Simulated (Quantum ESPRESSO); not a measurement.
# Carriers in C, part 4 of 5

Aim: where do the bands of C have their extrema, how heavy are electrons and holes, and what Seebeck coefficient follows?

Quantum ESPRESSO 7.5; DFT PBEsol, scalar-relativistic, plane waves, GBRV ultrasoft pseudopotentials.

So far, gap on the ground-state mesh (eV): step 2 (a first look on a coarse mesh) 4.01; step 3 (relaxation) 4.07. The relaxed cell has a = 3.554 Å (conventional setting).

## 6. Bands along a path

Eigenvalues along a path through the zone show the dispersion between the points of the mesh.

A path through the symmetry points, for the eye.

Contents of bands.in:

```
&CONTROL
  verbosity = 'high'
  calculation = 'bands'
  prefix      = 'x'
  outdir      = './tmp'
  pseudo_dir  = './pseudo'
/
&SYSTEM
  nbnd = 12
  ibrav       = 0
  nat         = 2
  ntyp        = 1
  ecutwfc     = 45.0
  ecutrho     = 270.0
  occupations = 'fixed'
/
&ELECTRONS
  diago_full_acc = .true.
  diago_thr_init = 1.0d-9
  conv_thr         = 1.0d-12
  mixing_beta      = 0.7
  electron_maxstep = 100
/
ATOMIC_SPECIES
 C      12.0110  C.upf
CELL_PARAMETERS angstrom
     0.000000000    1.777041141    1.777041141
     1.777041141    0.000000000    1.777041141
     1.777041141    1.777041141    0.000000000
ATOMIC_POSITIONS crystal
 C      0.000000000   0.000000000   0.000000000
 C      0.250000000   0.250000000   0.250000000
K_POINTS crystal
 50
   0.000000000  0.000000000  0.000000000 1
   0.062500000  0.000000000  0.062500000 1
   0.125000000  0.000000000  0.125000000 1
   0.187500000  0.000000000  0.187500000 1
   0.250000000  0.000000000  0.250000000 1
   0.312500000  0.000000000  0.312500000 1
   0.375000000  0.000000000  0.375000000 1
   0.437500000  0.000000000  0.437500000 1
      [... 42 more points cut here ...]
```

On the command line:

```
> OMP_NUM_THREADS=1 mpirun -n 8 pw.x -nk 8 -in bands.in > bands.out
```

What it wrote:

```text
[banner, memory and clock lines left out]
Program PWSCF v.7.5

     Atomic positions and unit cell read from directory:
     ./tmp/x.save/

     Message from routine setup:
     using ibrav=0 with symmetry is DISCOURAGED, use correct ibrav instead

     G-vector sticks info

     bravais-lattice index     =            0
     lattice parameter (alat)  =       4.7491  a.u.
     unit-cell volume          =      75.7389 (a.u.)^3
     number of atoms/cell      =            2
     number of atomic types    =            1
     number of electrons       =         8.00
     number of Kohn-Sham states=           12
     kinetic-energy cutoff     =      45.0000  Ry
     charge density cutoff     =     270.0000  Ry
     Exchange-correlation= SLA  PW   PSX  PSC
                           (   1   4  10   8   0   0   0)

     celldm(1)=   4.749100  celldm(2)=   0.000000  celldm(3)=   0.000000
     celldm(4)=   0.000000  celldm(5)=   0.000000  celldm(6)=   0.000000

     crystal axes: (cart. coord. in units of alat)
               a(1) = (   0.000000   0.707107   0.707107 )
               a(2) = (   0.707107   0.000000   0.707107 )
               a(3) = (   0.707107   0.707107   0.000000 )

     reciprocal axes: (cart. coord. in units 2 pi/alat)
               b(1) = ( -0.707107  0.707107  0.707107 )
               b(2) = (  0.707107 -0.707107  0.707107 )
               b(3) = (  0.707107  0.707107 -0.707107 )

     PseudoPot. # 1 for C  read from file:
     ./pseudo/C.upf
     Pseudo is Ultrasoft + core correction, Zval =  4.0
     Using radial grid of  721 points,  4 beta functions with:
                l(1) =   0
                l(2) =   0
                l(3) =   1
                l(4) =   1
     Q(r) pseudized with  8 coefficients,  rinner =    1.100   1.100   1.100

     atomic species   valence    mass     pseudopotential
     C                 4.00    12.01100     C ( 1.00)

     48 Sym. Ops., with inversion, found (24 have fractional translation)

   Cartesian axes

     site n.     atom                  positions (alat units)
         1        C      tau(   1) = (   0.0000000   0.0000000   0.0000000  )
         2        C      tau(   2) = (   0.3535534   0.3535534   0.3535534  )

   Crystallographic axes

     site n.     atom                  positions (cryst. coord.)
         1        C      tau(   1) = (  0.0000000  0.0000000  0.0000000  )
         2        C      tau(   2) = (  0.2500000  0.2500000  0.2500000  )

     number of k points=    50
                       cart. coord. in units 2pi/alat
        k(    1) = (   0.0000000   0.0000000   0.0000000), wk =   0.0400000
        k(    2) = (   0.0000000   0.0883883   0.0000000), wk =   0.0400000
        k(    3) = (   0.0000000   0.1767767   0.0000000), wk =   0.0400000
        k(    4) = (  -0.0000000   0.2651650   0.0000000), wk =   0.0400000
        k(    5) = (   0.0000000   0.3535534   0.0000000), wk =   0.0400000
        k(    6) = (   0.0000000   0.4419417  -0.0000000), wk =   0.0400000
        [...]

                       cryst. coord.
        k(    1) = (   0.0000000   0.0000000   0.0000000), wk =   0.0400000
        k(    2) = (   0.0625000   0.0000000   0.0625000), wk =   0.0400000
        k(    3) = (   0.1250000   0.0000000   0.1250000), wk =   0.0400000
        k(    4) = (   0.1875000   0.0000000   0.1875000), wk =   0.0400000
        k(    5) = (   0.2500000   0.0000000   0.2500000), wk =   0.0400000
        k(    6) = (   0.3125000   0.0000000   0.3125000), wk =   0.0400000
        [...]

     Dense  grid:     5769 G-vectors     FFT dimensions: (  32,  32,  32)

     Smooth grid:     3119 G-vectors     FFT dimensions: (  24,  24,  24)

     Dynamical RAM for                 wfc:       0.07 MB

     Dynamical RAM for     wfc (w. buffer):       0.07 MB

     Dynamical RAM for           str. fact:       0.09 MB

     Dynamical RAM for           local pot:       0.00 MB

     Dynamical RAM for          nlocal pot:       0.09 MB

     Dynamical RAM for                qrad:       0.38 MB

     Dynamical RAM for          rho,v,vnew:       1.01 MB

     Dynamical RAM for           G-vectors:       0.35 MB

     Dynamical RAM for          h,s,v(r/c):       0.03 MB

     Dynamical RAM for          <psi|beta>:       0.00 MB

     Dynamical RAM for                 psi:       0.14 MB

     Dynamical RAM for                hpsi:       0.14 MB

     Dynamical RAM for                spsi:       0.14 MB

     Dynamical RAM for      wfcinit/wfcrot:       0.14 MB

     Dynamical RAM for           addusdens:       0.57 MB

     The potential is recalculated from file :
     ./tmp/x.save/charge-density

     Starting wfcs are    8 randomized atomic wfcs +    4 random wfcs

     Band Structure Calculation
     Davidson diagonalization with overlap

     Computing kpt #:     1  of     7 on this pool

     Computing kpt #:     2  of     7 on this pool

     Computing kpt #:     3  of     7 on this pool

     Computing kpt #:     4  of     7 on this pool

     Computing kpt #:     5  of     7 on this pool

     Computing kpt #:     6  of     7 on this pool

     Computing kpt #:     7  of     7 on this pool

     ethr =  1.00E-09,  avg # of iterations = 15.0

     End of band structure calculation

          k = 0.0000 0.0000 0.0000 (   387 PWs)   bands (ev):

    -8.1302  13.5225  13.5225  13.5225  19.0904  19.0904  19.0904  27.1507
    32.6275  40.1419  40.1419  40.8984

          k = 0.0000 0.0884 0.0000 (   383 PWs)   bands (ev):

    -7.9846  12.9546  12.9546  13.1745  18.9735  19.7830  19.7830  27.2263
    32.8853  36.8992  40.3260  41.2402

          k = 0.0000 0.1768 0.0000 (   371 PWs)   bands (ev):

    -7.5490  11.7596  11.7596  12.2076  18.6664  21.3473  21.3473  27.0374
    33.5899  34.2001  40.8789  42.2565

          k =-0.0000 0.2652 0.0000 (   371 PWs)   bands (ev):

    -6.8266  10.4799  10.4799  10.7765  18.2724  23.2233  23.2233  25.7434
    33.3153  34.5656  41.7997  43.9059

     [... levels at further points cut ...]
          k = 0.0000 0.7071 0.0000 (   388 PWs)   bands (ev):

     0.6779   0.6779   7.1207   7.1207  18.1565  18.1565  30.4611  30.4611
    36.7948  36.7948  45.8789  45.8789

     XML data file, pseudopotentials, collected wavefunctions
```

Elapsed: 1 s, on 8 MPI ranks of Arm Neoverse V1, shared host; peak memory 0.08 GiB.

Electronic bands along the path, in eV, zero at the Fermi or highest occupied level of the dense run; v1 is the highest filled band, c1 the lowest empty one:

```csv
point,v3,v2,v1,c1,c2,c3
Γ,0.00,0.00,0.00,5.57,5.57,5.57
halfway,-4.51,-4.20,-4.20,4.38,10.17,11.65
X,-12.85,-6.40,-6.40,4.63,4.63,16.94
halfway,-12.58,-7.71,-6.16,4.87,6.58,16.23
U,-11.81,-9.52,-5.45,5.56,10.72,14.46
jump to K,-11.81,-9.52,-5.45,5.56,10.72,14.46
halfway,-6.56,-5.67,-1.77,8.16,8.67,10.08
Γ,0.00,0.00,0.00,5.57,5.57,5.57
halfway,-6.67,-1.77,-1.77,7.79,7.79,8.22
L,-13.58,-2.84,-2.84,8.43,8.43,9.00
halfway,-12.54,-6.38,-4.78,8.20,9.49,13.19
W,-12.01,-8.51,-8.51,10.51,10.51,12.45
halfway,-12.49,-7.45,-7.45,6.78,6.78,15.68
X,-12.85,-6.40,-6.40,4.63,4.63,16.94
```

The electronic bands as a text plot (rows in eV, shown from -8.0 to 5.6 only):

```
    5.3 |++++      ++ +  ++           ++                       +
    4.7 |    +       ++++                                       +
    4.2 |     +++++++
    3.6 |
    3.0 |
    2.5 |
    1.9 |
    1.3 |
    0.8 |
    0.2 |*                            **
   -0.4 | *                        ***  *
   -0.9 |                        **  *  ***
   -1.5 |  **                   *          **
   -2.1 |                          **        **
   -2.6 |    *                **   **    **    ***
   -3.2 |    *                                    ***
   -3.8 |                   **   **                 **
   -4.3 |     **                           *
   -4.9 |       **         *     **                  **
   -5.5 |                **     *                      *
   -6.0 |         ***  **
   -6.6 |       **   **         *           *         * *      **
   -7.2 |                     **                              *
   -7.7 |              *                               * *   *
         Γ           X  U|K            Γ         L        W     X
```

On this path the gap is indirect, 4.04 eV, with the valence top at Γ and the conduction bottom between Γ and X. The least direct gap is 5.57 eV.

## 7. Locating the extrema

An extremum need not lie on a mesh point. Small steps around each candidate give slope and curvature, and a Newton step moves towards the true extremum.

Contents of bands.in:

```
&CONTROL
  verbosity = 'high'
  calculation = 'bands'
  prefix      = 'x'
  outdir      = './tmp'
  pseudo_dir  = './pseudo'
/
&SYSTEM
  nbnd = 12
  ibrav       = 0
  nat         = 2
  ntyp        = 1
  ecutwfc     = 45.0
  ecutrho     = 270.0
  occupations = 'fixed'
/
&ELECTRONS
  diago_full_acc = .true.
  diago_thr_init = 1.0d-9
  conv_thr         = 1.0d-12
  mixing_beta      = 0.7
  electron_maxstep = 100
/
ATOMIC_SPECIES
 C      12.0110  C.upf
CELL_PARAMETERS angstrom
     0.000000000    1.777041141    1.777041141
     1.777041141    0.000000000    1.777041141
     1.777041141    1.777041141    0.000000000
ATOMIC_POSITIONS crystal
 C      0.000000000   0.000000000   0.000000000
 C      0.250000000   0.250000000   0.250000000
K_POINTS crystal
 19
   0.000000000  0.388888889  0.388888889 1
   0.000000000  0.412945150  0.412945150 1
   0.024056261  0.388888889  0.412945150 1
   0.024056261  0.412945150  0.388888889 1
   0.017010345  0.405899234  0.422909580 1
  -0.017010345  0.405899234  0.388888889 1
   0.017010345  0.422909580  0.405899234 1
  -0.017010345  0.388888889  0.405899234 1
   0.034020691  0.405899234  0.405899234 1
   0.000000000  0.371878543  0.405899234 1
   0.000000000  0.364832628  0.364832628 1
  -0.024056261  0.388888889  0.364832628 1
  -0.024056261  0.364832628  0.388888889 1
  -0.017010345  0.371878543  0.354868198 1
   0.017010345  0.371878543  0.388888889 1
  -0.017010345  0.354868198  0.371878543 1
   0.017010345  0.388888889  0.371878543 1
  -0.034020691  0.371878543  0.371878543 1
   0.000000000  0.405899234  0.371878543 1
```

What it wrote:

```text
[banner, memory and clock lines left out]
Program PWSCF v.7.5

     Atomic positions and unit cell read from directory:
     ./tmp/x.save/

     Message from routine setup:
     using ibrav=0 with symmetry is DISCOURAGED, use correct ibrav instead

     G-vector sticks info

     bravais-lattice index     =            0
     lattice parameter (alat)  =       4.7491  a.u.
     unit-cell volume          =      75.7389 (a.u.)^3
     number of atoms/cell      =            2
     number of atomic types    =            1
     number of electrons       =         8.00
     number of Kohn-Sham states=           12
     kinetic-energy cutoff     =      45.0000  Ry
     charge density cutoff     =     270.0000  Ry
     Exchange-correlation= SLA  PW   PSX  PSC
                           (   1   4  10   8   0   0   0)

     celldm(1)=   4.749100  celldm(2)=   0.000000  celldm(3)=   0.000000
     celldm(4)=   0.000000  celldm(5)=   0.000000  celldm(6)=   0.000000

     crystal axes: (cart. coord. in units of alat)
               a(1) = (   0.000000   0.707107   0.707107 )
               a(2) = (   0.707107   0.000000   0.707107 )
               a(3) = (   0.707107   0.707107   0.000000 )

     reciprocal axes: (cart. coord. in units 2 pi/alat)
               b(1) = ( -0.707107  0.707107  0.707107 )
               b(2) = (  0.707107 -0.707107  0.707107 )
               b(3) = (  0.707107  0.707107 -0.707107 )

     PseudoPot. # 1 for C  read from file:
     ./pseudo/C.upf
     Pseudo is Ultrasoft + core correction, Zval =  4.0
     Using radial grid of  721 points,  4 beta functions with:
                l(1) =   0
                l(2) =   0
                l(3) =   1
                l(4) =   1
     Q(r) pseudized with  8 coefficients,  rinner =    1.100   1.100   1.100

     atomic species   valence    mass     pseudopotential
     C                 4.00    12.01100     C ( 1.00)

     48 Sym. Ops., with inversion, found (24 have fractional translation)

   Cartesian axes

     site n.     atom                  positions (alat units)
         1        C      tau(   1) = (   0.0000000   0.0000000   0.0000000  )
         2        C      tau(   2) = (   0.3535534   0.3535534   0.3535534  )

   Crystallographic axes

     site n.     atom                  positions (cryst. coord.)
         1        C      tau(   1) = (  0.0000000  0.0000000  0.0000000  )
         2        C      tau(   2) = (  0.2500000  0.2500000  0.2500000  )

     number of k points=    19
                       cart. coord. in units 2pi/alat
        k(    1) = (   0.5499719  -0.0000000   0.0000000), wk =   0.1052632
        k(    2) = (   0.5839926   0.0000000  -0.0000000), wk =   0.1052632
        k(    3) = (   0.5499719   0.0340207   0.0000000), wk =   0.1052632
        k(    4) = (   0.5499719   0.0000000   0.0340207), wk =   0.1052632
        k(    5) = (   0.5740282   0.0240563  -0.0000000), wk =   0.1052632
        k(    6) = (   0.5740282  -0.0240563  -0.0000000), wk =   0.1052632
        [...]

                       cryst. coord.
        k(    1) = (   0.0000000   0.3888889   0.3888889), wk =   0.1052632
        k(    2) = (  -0.0000000   0.4129452   0.4129452), wk =   0.1052632
        k(    3) = (   0.0240563   0.3888889   0.4129452), wk =   0.1052632
        k(    4) = (   0.0240563   0.4129451   0.3888889), wk =   0.1052632
        k(    5) = (   0.0170103   0.4058992   0.4229096), wk =   0.1052632
        k(    6) = (  -0.0170103   0.4058992   0.3888889), wk =   0.1052632
        [...]

     Dense  grid:     5769 G-vectors     FFT dimensions: (  32,  32,  32)

     Smooth grid:     3119 G-vectors     FFT dimensions: (  24,  24,  24)

     Dynamical RAM for                 wfc:       0.07 MB

     Dynamical RAM for     wfc (w. buffer):       0.07 MB

     Dynamical RAM for           str. fact:       0.09 MB

     Dynamical RAM for           local pot:       0.00 MB

     Dynamical RAM for          nlocal pot:       0.09 MB

     Dynamical RAM for                qrad:       0.38 MB

     Dynamical RAM for          rho,v,vnew:       1.01 MB

     Dynamical RAM for           G-vectors:       0.35 MB

     Dynamical RAM for          h,s,v(r/c):       0.03 MB

     Dynamical RAM for          <psi|beta>:       0.00 MB

     Dynamical RAM for                 psi:       0.14 MB

     Dynamical RAM for                hpsi:       0.14 MB

     Dynamical RAM for                spsi:       0.14 MB

     Dynamical RAM for      wfcinit/wfcrot:       0.14 MB

     Dynamical RAM for           addusdens:       0.57 MB

     The potential is recalculated from file :
     ./tmp/x.save/charge-density

     Starting wfcs are    8 randomized atomic wfcs +    4 random wfcs

     Band Structure Calculation
     Davidson diagonalization with overlap

     Computing kpt #:     1  of     3 on this pool

     Computing kpt #:     2  of     3 on this pool

     Computing kpt #:     3  of     3 on this pool

     ethr =  1.00E-09,  avg # of iterations = 21.9

     End of band structure calculation

          k = 0.5500-0.0000 0.0000 (   387 PWs)   bands (ev):

    -2.6533   4.4319   7.5688   7.5688  17.5717  19.8156  29.0744  29.0744
    35.7184  36.9885  47.2692  47.3504

          k = 0.5840 0.0000-0.0000 (   383 PWs)   bands (ev):

    -1.9841   3.6036   7.3964   7.3964  17.6221  19.3504  29.5756  29.5756
    36.0067  37.0426  46.8566  46.8566

          k = 0.5500 0.0340 0.0000 (   387 PWs)   bands (ev):

    -2.6341   4.4262   7.5097   7.5437  17.6669  19.8970  28.9822  29.0738
    35.7330  36.9169  46.4548  47.2775

          k = 0.5500 0.0000 0.0340 (   387 PWs)   bands (ev):

    -2.6341   4.4262   7.5097   7.5437  17.6669  19.8970  28.9822  29.0738
    35.7330  36.9169  46.4548  47.2775

     [... levels at further points cut ...]
          k = 0.5500-0.0241 0.0241 (   388 PWs)   bands (ev):

    -2.6341   4.4258   7.4685   7.5861  17.6642  19.8989  29.0212  29.0347
    35.7315  36.9193  46.4226  47.3543

     XML data file, pseudopotentials, collected wavefunctions
```

The job ended after 0.87 s (8 MPI ranks; peak memory 0.08 GiB).

## 8. Locating the extrema

Contents of bands.in:

```
&CONTROL
  verbosity = 'high'
  calculation = 'bands'
  prefix      = 'x'
  outdir      = './tmp'
  pseudo_dir  = './pseudo'
/
&SYSTEM
  nbnd = 12
  ibrav       = 0
  nat         = 2
  ntyp        = 1
  ecutwfc     = 45.0
  ecutrho     = 270.0
  occupations = 'fixed'
/
&ELECTRONS
  diago_full_acc = .true.
  diago_thr_init = 1.0d-9
  conv_thr         = 1.0d-12
  mixing_beta      = 0.7
  electron_maxstep = 100
/
ATOMIC_SPECIES
 C      12.0110  C.upf
CELL_PARAMETERS angstrom
     0.000000000    1.777041141    1.777041141
     1.777041141    0.000000000    1.777041141
     1.777041141    1.777041141    0.000000000
ATOMIC_POSITIONS crystal
 C      0.000000000   0.000000000   0.000000000
 C      0.250000000   0.250000000   0.250000000
K_POINTS crystal
 19
   0.000000000  0.368829133  0.368829133 1
   0.000000000  0.376847887  0.376847887 1
   0.008018754  0.368829133  0.376847887 1
   0.008018754  0.376847887  0.368829133 1
   0.005670115  0.374499249  0.380169364 1
  -0.005670115  0.374499249  0.368829133 1
   0.005670115  0.380169364  0.374499249 1
  -0.005670115  0.368829133  0.374499249 1
   0.011340230  0.374499249  0.374499249 1
   0.000000000  0.363159018  0.374499249 1
   0.000000000  0.360810380  0.360810380 1
  -0.008018754  0.368829133  0.360810380 1
  -0.008018754  0.360810380  0.368829133 1
  -0.005670115  0.363159018  0.357488903 1
   0.005670115  0.363159018  0.368829133 1
  -0.005670115  0.357488903  0.363159018 1
   0.005670115  0.368829133  0.363159018 1
  -0.011340230  0.363159018  0.363159018 1
   0.000000000  0.374499249  0.363159018 1
```

What it wrote:

```text
[banner, memory and clock lines left out]
Program PWSCF v.7.5

     Atomic positions and unit cell read from directory:
     ./tmp/x.save/

     Message from routine setup:
     using ibrav=0 with symmetry is DISCOURAGED, use correct ibrav instead

     G-vector sticks info

     bravais-lattice index     =            0
     lattice parameter (alat)  =       4.7491  a.u.
     unit-cell volume          =      75.7389 (a.u.)^3
     number of atoms/cell      =            2
     number of atomic types    =            1
     number of electrons       =         8.00
[...]
35.5649  36.9395  46.8349  47.5930

          k = 0.5216 0.0113-0.0000 (   387 PWs)   bands (ev):

    -3.1839   5.1205   7.7369   7.7419  17.5684  20.2605  28.5879  28.5986
    35.4620  36.8913  46.4885  47.7347

          k = 0.5216-0.0000 0.0113 (   387 PWs)   bands (ev):

    -3.1839   5.1205   7.7369   7.7419  17.5684  20.2605  28.5879  28.5986
    35.4620  36.8913  46.4885  47.7347

     [... levels at further points cut ...]
          k = 0.5216-0.0080 0.0080 (   387 PWs)   bands (ev):

    -3.1839   5.1205   7.7333   7.7456  17.5684  20.2606  28.5927  28.5939
    35.4620  36.8913  46.4884  47.7371

     XML data file, pseudopotentials, collected wavefunctions
```

Wall time 0.88 s (8 MPI ranks); peak memory 0.08 GiB; 6.3 s of CPU time.

[end of part 4 of 5]

[Launcher and loader lines and one remark on files are left out of these logs.]

[Logs are printed without paths, hosts, clocks, repeated set-up lines and the standing remarks that a program may print on its own settings, such as how far it seeks lower states.]

[Hosts, paths, dates, database ids (printed as entryN), source tags and the programs' standing remarks are cut or masked in the printed files.]
